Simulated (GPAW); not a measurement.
**P on a C site in C monolayer: the P K absorption edge**

What would an atomic-resolution core-loss or X-ray measurement see at and around this defect? System: P on a C site in C monolayer.

Calculated with GPAW 26.7.0; X-ray absorption from dipole matrix elements to empty bands, plane-wave PAW PBE.

## 1. The starting structure

The cell holds 18 atoms: 1 P and 17 C. Its edges and angles: a = 7.380 Å, b = 7.380 Å, c = 10.400 Å, α = 90.0°, β = 90.0°, γ = 120.0°. It derives from C. P on a C site, neutral, in a 18-site supercell of C monolayer. Vacuum lies along c.

Structure file:

```xyz
18
Lattice="7.3800 0.0000 0.0000 -3.6900 6.3913 0.0000 0.0000 0.0000 10.4000" Properties=species:S:1:pos:R:3
P     0.0000    0.0000    5.2000
C    -1.2300    2.1304    5.2000
C     2.4600    0.0000    5.2000
C    -2.4600    4.2608    5.2000
C     1.2300    2.1304    5.2000
C     4.9200    0.0000    5.2000
C     0.0000    4.2608    5.2000
C     3.6900    2.1304    5.2000
C     2.4600    4.2608    5.2000
C     1.2300    0.7101    5.2000
C     0.0000    2.8406    5.2000
C     3.6900    0.7101    5.2000
C    -1.2300    4.9710    5.2000
C     2.4600    2.8406    5.2000
C     6.1500    0.7101    5.2000
C     1.2300    4.9710    5.2000
C     4.9200    2.8406    5.2000
C     3.6900    4.9710    5.2000
```

## 2. Relaxation

The cell was built by hand, so its atoms are relaxed first: near-edge features follow bond lengths closely.

relax.py

```python
import numpy as np
from ase import Atoms
from ase.parallel import parprint, paropen
from gpaw import GPAW, PW, FermiDirac, Mixer, MixerDif, setup_paths
from ase.optimize import BFGS

atoms = Atoms('PC17',
    cell=[[7.38, 0, 0],
     [-3.69, 6.39126748, 0],
     [0, 0, 10.4]],
    scaled_positions=[[0, 0, 0.5],
     [0, 0.3333333, 0.5],
     [0.3333333, 0, 0.5],
     [0, 0.6666667, 0.5],
     [0.3333333, 0.3333333, 0.5],
     [0.6666667, 0, 0.5],
     [0.3333333, 0.6666667, 0.5],
     [0.6666667, 0.3333333, 0.5],
     [0.6666667, 0.6666667, 0.5],
     [0.2222222, 0.1111111, 0.5],
     [0.2222222, 0.4444444, 0.5],
     [0.5555556, 0.1111111, 0.5],
     [0.2222222, 0.7777778, 0.5],
     [0.5555556, 0.4444444, 0.5],
     [0.8888889, 0.1111111, 0.5],
     [0.5555556, 0.7777778, 0.5],
     [0.8888889, 0.4444444, 0.5],
     [0.8888889, 0.7777778, 0.5]],
    magmoms=[0.5, 0.0, 0.0, 0.0, 0.0, 0.0, 0.0, 0.0, 0.0, 0.0, 0.0, 0.0, 0.0, 0.0, 0.0, 0.0, 0.0, 0.0],
    pbc=True)
atoms.calc = GPAW(legacy_gpaw=True, mode=PW(400), xc='PBE', setups={},
    kpts={'size': (3, 3, 1), 'gamma': True}, occupations=FermiDirac(0.08),
    charge=0, mixer=MixerDif(0.05, 8, 50), maxiter=150,
    convergence={'density': 0.0001}, txt='relax.txt')
steps = []
opt = BFGS(atoms, logfile='-')
opt.attach(lambda: steps.append([atoms.get_potential_energy(), float(np.linalg.norm(atoms.get_forces(), axis=1).max())]))
done = opt.run(fmax=0.06, steps=35)
out = dict(done=bool(done), steps=steps, frac=atoms.get_scaled_positions().tolist())
import json
with paropen('out.json', 'w') as f:
    json.dump(out, f)
```

Started as:

```bash
$ OMP_NUM_THREADS=1 mpirun -n 4 gpaw python relax.py
```

Numbers of over 12 decimals in the logs are rounded to 6 here.

Log:

```text
Input parameters:
  convergence: {density: 0.0001}
  kpts: {gamma: True,
         size: (3, 3, 1)}
  maxiter: 150
  mixer: {backend: pulay,
          beta: 0.05,
          method: difference,
          nmaxold: 8,
          weight: 50}
  mode: {ecut: 400.0,
         name: pw}
  occupations: {fixmagmom: False,
                name: fermi-dirac,
                width: 0.08}
  xc: PBE

Initialize ...

[...]
Fermi level: 0.68879

No gap
No difference between direct/indirect transitions

Forces in eV/Ang:
[...]
16 C    -0.02859   -0.01677    0.00000
 17 C    -0.00019    0.02706    0.00000
Step     Time          Energy          fmax
BFGS:    0 22:36:22     -151.451675       17.686916
BFGS:    1 22:36:50     -155.402645        3.603123
BFGS:    2 22:37:13     -155.849698        0.910928
BFGS:    3 22:37:31     -155.899078        0.142007
BFGS:    4 22:37:45     -155.899627        0.047578
[key lines of the parts left out:]
Converged after 9 iterations.
Dipole moment: (3.967469, -2.290620, 0.000000) |e|*Ang
Free energy:   -155.899627
```

Run time: 1.9 min. Hardware: 4 MPI ranks of Arm Neoverse V2, shared host; peak memory 0.37 GiB.

In 4 steps the energy fell by 4447 meV (energies extrapolated to zero smearing) and the largest force to 0.048 eV/Å. Atom 18 (C; the text counts from 1, the script from 0) is among those that moved most, by 0.18 Å.

## 3. Ground state of the crystal

The ground state comes first: it tells whether the system has a gap, which decides how the excited electron is treated.

scf.py

```python
import numpy as np
from ase import Atoms
from ase.parallel import parprint, paropen
from gpaw import GPAW, PW, FermiDirac, Mixer, MixerDif, setup_paths
from gpaw.test import gen
setup_paths.insert(0, '.')
gen('P', name='nch1s', xcname='PBE', corehole=(1, 0, 0), write_xml=True)
from gpaw.mpi import world
world.barrier()

atoms = Atoms('PC17',
    cell=[[7.38, 0, 0],
     [-3.69, 6.39126748, 0],
     [0, 0, 10.4]],
    scaled_positions=[[0.0000007, 0.9999993, 0.5],
     [0.0009484, 0.3410333, 0.5],
     [0.3400853, 0.9990494, 0.5],
     [0.0009506, 0.6599147, 0.5],
     [0.3400853, 0.3410356, 0.5],
     [0.6589667, 0.9990516, 0.5],
     [0.3333341, 0.6666659, 0.5],
     [0.6666666, 0.3333334, 0.5],
     [0.6589644, 0.6599147, 0.5],
     [0.2509238, 0.1254617, 0.5],
     [0.2231227, 0.4462467, 0.5],
     [0.5557868, 0.1115765, 0.5],
     [0.2231229, 0.7768771, 0.5],
     [0.5557872, 0.4442128, 0.5],
     [0.8745389, 0.1254611, 0.5],
     [0.5537533, 0.7768773, 0.5],
     [0.8884235, 0.4442132, 0.5],
     [0.8745383, 0.7490762, 0.5]],
    magmoms=[0.5, 0.0, 0.0, 0.0, 0.0, 0.0, 0.0, 0.0, 0.0, 0.0, 0.0, 0.0, 0.0, 0.0, 0.0, 0.0, 0.0, 0.0],
    pbc=True)
atoms.calc = calc = GPAW(legacy_gpaw=True, mode=PW(400), xc='PBE', setups={0: 'nch1s'},
    kpts={'size': (4, 4, 1), 'gamma': True}, occupations=FermiDirac(0.05),
    charge=0, mixer=MixerDif(0.05, 8, 50), maxiter=150,
    convergence={'density': 0.0001}, txt='scf.txt')
energy = atoms.get_potential_energy() + calc.get_reference_energy()
ef = calc.get_fermi_level()
out = dict(energy=energy, fermi=ef, forces=atoms.get_forces().tolist(), magmoms=atoms.get_magnetic_moments().tolist())
parprint(f'all-electron energy {energy:.4f} eV, Fermi level {ef:.4f} eV')
ev = np.array([[calc.get_eigenvalues(k, s) for k in range(len(calc.get_ibz_k_points()))] for s in range(calc.get_number_of_spins())])
out['homo'], out['lumo'], out['counts'] = ev[ev < ef].max(), ev[ev > ef].min(), sorted(set((ev < ef).sum((0, 2)).tolist()))
out['filled'] = (ev[:, 0] < ef).sum(1).tolist()
import json
with paropen('out.json', 'w') as f:
    json.dump(out, f)
```

Started as:

```bash
$ OMP_NUM_THREADS=1 mpirun -n 4 gpaw python scf.py
```

Log:

```text
Input parameters:
  convergence: {density: 0.0001}
  kpts: {gamma: True,
         size: (4, 4, 1)}
  maxiter: 150
  mixer: {backend: pulay,
          beta: 0.05,
          method: difference,
          nmaxold: 8,
          weight: 50}
  mode: {ecut: 400.0,
         name: pw}
  occupations: {fixmagmom: False,
                name: fermi-dirac,
                width: 0.05}
  setups: {0: nch1s}
  xc: PBE

Initialize ...

[... PAW data sets ...]

Reference energy: -26772.591886  # eV

Spin-polarized calculation.
Initial magnetic moment: 0.500000

[... convergence settings ...]
Symmetries present (total): 4
  [... symmetry matrices ...]

16 k-points: 4 x 4 x 1 Monkhorst-Pack grid + [1/8,1/8,0.000000]
7 k-points in the irreducible part of the Brillouin zone
       k-points in crystal coordinates                weights
   0:     0.00000000    0.00000000    0.00000000          1/16
   1:     0.25000000   -0.25000000    0.00000000          2/16
   2:     0.25000000    0.00000000    0.00000000          4/16
   3:     0.25000000    0.25000000    0.00000000          2/16
   4:     0.50000000    0.00000000    0.00000000          2/16
   5:     0.50000000    0.25000000    0.00000000          4/16
   6:     0.50000000    0.50000000    0.00000000          1/16

Wave functions: Plane wave expansion
  Cutoff energy: 400.000 eV
  Number of coefficients (min, max): 8805, 8908
  Pulay-stress correction: 0.000000 eV/Ang^3 (de/decut=0.000000)
  Using FFTW library
  Wavefunction extrapolation:
    Improved wavefunction reuse through dual PAW basis

Occupation numbers: Fermi-Dirac:
  width: 0.0500  # eV

Eigensolver
   Davidson(niter=2)

Densities:
  Coarse grid: 35*35*48 grid
  Fine grid: 70*70*96 grid
  Total Charge: 0.000000

Density mixing:
  Method: difference
  Backend: pulay
  Linear mixing parameter: 0.05
  old densities: 8
  Width of damping distribution: 1.1
  Damping of long wavelength oscillations: 50

[... Hamiltonian set-up ...]
Number of atoms: 18
Number of atomic orbitals: 72
Number of bands in calculation: 49
Number of valence electrons: 73
Bands to converge: occupied

... initialized

Initializing position-dependent things.

Density initialized from atomic densities
Creating initial wave functions:
  49 bands from LCAO basis set

           P     C     C
             C  C  C  C  C  C
              C   C C   C C   C
                    C     C    C

Atomic positions and initial magnetic moments

Positions:
   0 P     -3.689992    6.391263    5.200000    ( 0.0000,  0.0000,  0.5000)
   1 C     -1.251414    2.179635    5.200000    ( 0.0000,  0.0000,  0.0000)
   2 C     -1.176663    6.385192    5.200000    ( 0.0000,  0.0000,  0.0000)
   3 C     -2.428070    4.217691    5.200000    ( 0.0000,  0.0000,  0.0000)
   4 C      1.251408    2.179650    5.200000    ( 0.0000,  0.0000,  0.0000)
   5 C      1.176674    6.385206    5.200000    ( 0.0000,  0.0000,  0.0000)
   6 C      0.000008    4.260840    5.200000    ( 0.0000,  0.0000,  0.0000)
[...]
15 C      1.220022    4.965231    5.200000    ( 0.0000,  0.0000,  0.0000)
  16 C      4.917419    2.839085    5.200000    ( 0.0000,  0.0000,  0.0000)
  17 C      3.690001    4.787546    5.200000    ( 0.0000,  0.0000,  0.0000)

Unit cell:
           periodic     x           y           z      points  spacing
  1. axis:    yes    7.380000    0.000000    0.000000    35     0.1826
  2. axis:    yes   -3.690000    6.391267    0.000000    35     0.1826
  3. axis:    yes    0.000000    0.000000   10.400000    48     0.2167

  Lengths:   7.380000   7.380000  10.400000
  Angles:   90.000000  90.000000 120.000000

Effective grid spacing dv^(1/3) = 0.2028

iter:   1  -166.762245                   +0.4982
iter:   2  -165.800510   -0.54  -0.77    +0.1712
iter:   3  -157.512835   -0.98  -0.78    +0.0032
iter:   4  -156.690194   -1.74  -1.05    +0.0061
iter:   5  -156.240285   -1.12  -1.15    +0.0081
iter:   6  -156.133360   -2.02  -1.52    +0.0073
iter:   7  -155.949075   -2.61  -1.53    +0.0070
iter:   8  -155.835574   -2.97  -1.66    +0.0067
iter:   9  -155.756774   -3.01  -1.82    +0.0064
iter:  10  -155.745172   -3.54  -2.20    +0.0060
iter:  11  -155.743813c  -4.27  -2.53    +0.0057
iter:  12  -155.742967c  -4.48  -2.73    +0.0054
iter:  13  -155.743020c  -5.05  -3.15    +0.0035
iter:  14  -155.742899c  -5.71  -3.36    +0.0018
iter:  15  -155.742896c  -6.42  -3.90    +0.0004
iter:  16  -155.742904c  -7.11  -4.16c   +0.0001
iter:  17  -155.742896c  -7.14  -4.21c   -0.0001
iter:  18  -155.742899c  -8.03c -4.38c   -0.0001

Converged after 18 iterations.

Dipole moment: (3.962064, -2.287498, 0.000000) |e|*Ang

Total magnetic moment: (0.000000, 0.000000, -0.000120)
Local magnetic moments:
   0 P  ( 0.000000,  0.000000, -0.000004)
   1 C  ( 0.000000,  0.000000, -0.000003)
   2 C  ( 0.000000,  0.000000, -0.000003)
   3 C  ( 0.000000,  0.000000, -0.000003)
   4 C  ( 0.000000,  0.000000, -0.000003)
   5 C  ( 0.000000,  0.000000, -0.000003)
   6 C  ( 0.000000,  0.000000, -0.000002)
   7 C  ( 0.000000,  0.000000, -0.000005)
[...]
15 C  ( 0.000000,  0.000000, -0.000002)
  16 C  ( 0.000000,  0.000000, -0.000001)
  17 C  ( 0.000000,  0.000000, -0.000002)

Energy contributions relative to reference atoms: (reference = -26772.591886)

Kinetic:       +218.289366
Potential:     -201.386597
External:        +0.000000
XC:            -172.604494
Entropy (-ST):   -0.069157
Local:           -0.006595
SIC:             +0.000000
--------------------------
Free energy:   -155.777477
Extrapolated:  -155.742899

Spin contamination: 0.000002 electrons
Showing only first 2 kpts
                      Up                     Down
 Kpt  Band  Eigenvalues  Occupancy  Eigenvalues  Occupancy
  0    34     -0.78468    1.00000     -0.78470    1.00000
  0    35     -0.78467    1.00000     -0.78469    1.00000
  0    36     -0.68721    1.00000     -0.68723    1.00000
  0    37     -0.48938    1.00000     -0.48941    1.00000

  1    34     -2.13652    1.00000     -2.13654    1.00000
  1    35     -1.98142    1.00000     -1.98144    1.00000
  1    36      0.59302    0.44080      0.59300    0.44090
  1    37      0.60537    0.38112      0.60534    0.38123

Fermi level: 0.58113

No gap
No difference between direct/indirect transitions

Forces in eV/Ang:
  0 P     0.00017   -0.00010    0.00000
  1 C     0.10400   -0.03737    0.00000
  2 C    -0.08451   -0.07201    0.00000
  3 C     0.02011    0.10919    0.00000
  4 C    -0.10427   -0.03777    0.00000
  5 C     0.08437   -0.07138    0.00000
  6 C     0.00008   -0.00004    0.00000
[...]
15 C     0.10867    0.06288    0.00000
 16 C    -0.10271   -0.05949    0.00000
 17 C    -0.00029    0.09685    0.00000
Scalar-relativistic atomic PBE calculation for P (Phosphorus, Z=15)
Core hole in 1s state (1s occupation: 2.0)
450 radial gridpoints.
|------------------------------------------------|
|------------------------------------------------|
[... the atom generator's iteration count ...]

Energy contributions:
-------------------------
Kinetic:     +342.906436
XC:           -22.991824
Potential:   -661.790396
-------------------------
Total:       -341.875784

state      eigenvalue         ekin         rmax
-----------------------------------------------
1s^2.0 :   -76.579645   106.980195        0.068
2s^2.0 :    -6.393391    15.726762        0.419
2p^6.0 :    -4.575064    14.823216        0.354
3s^2.0 :    -0.513310     2.126100        1.575
3p^3.0 :    -0.202354     1.433676        1.835
-----------------------------------------------
(units: Bohr and Hartree)

Generating PAW setup
Kinetic energy of the core from tauc = 335.182992
Cutoffs:
rc(s)=1.800
rc(p)=1.800
rc(d)=1.800
rc(vbar)=1.620
rc(comp)=1.800
rc(nct)=1.800

Kinetic energy of the core states: 334.353209
Charge: 0.0
Core electrons: 10.0
Valence electrons: 5.0
Pseudo-core charge: 0.177519
Shape function alpha=3.086
Pseudo-electron charge 5.446445
state    eigenvalue         norm
--------------------------------
3s(2) :    -0.513310     1.123125
*s    :     0.486690
3p(3) :    -0.202354     1.007558
*p    :     0.797646
*d    :     0.000000
--------------------------------

Diagonalizing with gridspacing h=0.050

state   all-electron     PAW
-------------------------------
3s:      -0.513310    -0.513614
3p:      -0.202354    -0.202609
*d:                    0.037583
*f:                    0.071811
-------------------------------
all-electron energy -26928.3348 eV, Fermi level 0.5811 eV
```

The job ended after 52 s (4 MPI ranks; peak memory 0.36 GiB).

The mesh shows no gap, so the system is treated as a metal and the core electron is put at the Fermi level (neutral cell).

## 4. Cell without a hole, the energy reference

The photon energy needs a difference of total energies, so the cell and mesh of the coming hole run are first run without a hole.

scf.py: that of step 3 with these lines changed.

```diff
@@ -35,3 +35,3 @@
 atoms.calc = calc = GPAW(legacy_gpaw=True, mode=PW(400), xc='PBE', setups={0: 'nch1s'},
-    kpts={'size': (4, 4, 1), 'gamma': True}, occupations=FermiDirac(0.05),
+    kpts={'size': (4, 4, 1), 'gamma': True}, occupations=FermiDirac(0.1),
     charge=0, mixer=MixerDif(0.05, 8, 50), maxiter=150,
```

Log:

```text
Input parameters:
  convergence: {density: 0.0001}
  kpts: {gamma: True,
         size: (4, 4, 1)}
  maxiter: 150
  mixer: {backend: pulay,
          beta: 0.05,
          method: difference,
          nmaxold: 8,
          weight: 50}
  mode: {ecut: 400.0,
         name: pw}
  occupations: {fixmagmom: False,
                name: fermi-dirac,
                width: 0.1}
  setups: {0: nch1s}
  xc: PBE

Initialize ...

[...]
--------------------------------
3s(2) :    -0.513310     1.123125
*s    :     0.486690
3p(3) :    -0.202354     1.007558
*p    :     0.797646
*d    :     0.000000
--------------------------------

Diagonalizing with gridspacing h=0.050

state   all-electron     PAW
-------------------------------
3s:      -0.513310    -0.513614
3p:      -0.202354    -0.202609
*d:                    0.037583
*f:                    0.071811
-------------------------------
all-electron energy -26928.3662 eV, Fermi level 0.5392 eV
[key lines of the parts left out:]
Converged after 17 iterations.
Dipole moment: (3.964300, -2.288790, 0.000000) |e|*Ang
Free energy:   -155.850376
Fermi level: 0.53925
```

Run time: 50 s. Hardware: 4 MPI ranks; peak memory 0.36 GiB; 3.3 min of CPU time.

Reference energy: -26928.366 eV with the cores included.

[end of part 1 of 3]

[Banner, clock and machine lines of the logs are left out without a mark of their own.]

[Logs are printed without paths, hosts, clocks, repeated set-up lines and the standing remarks that a program may print on its own settings, such as how far it seeks lower states.]

[Hosts, paths, dates, database ids (printed as entryN), source tags and the programs' standing remarks are cut or masked in the printed files.]

[Lists of maxima count a maximum above −3 eV only where it reaches 4 % of the highest in the window and stands out from its surroundings by 2 % of it (1.5 % where it reaches 55 %); shoulders and weaker maxima are passed over, and of the rest the first, up to two pre-edge ones and the few strongest are named.]
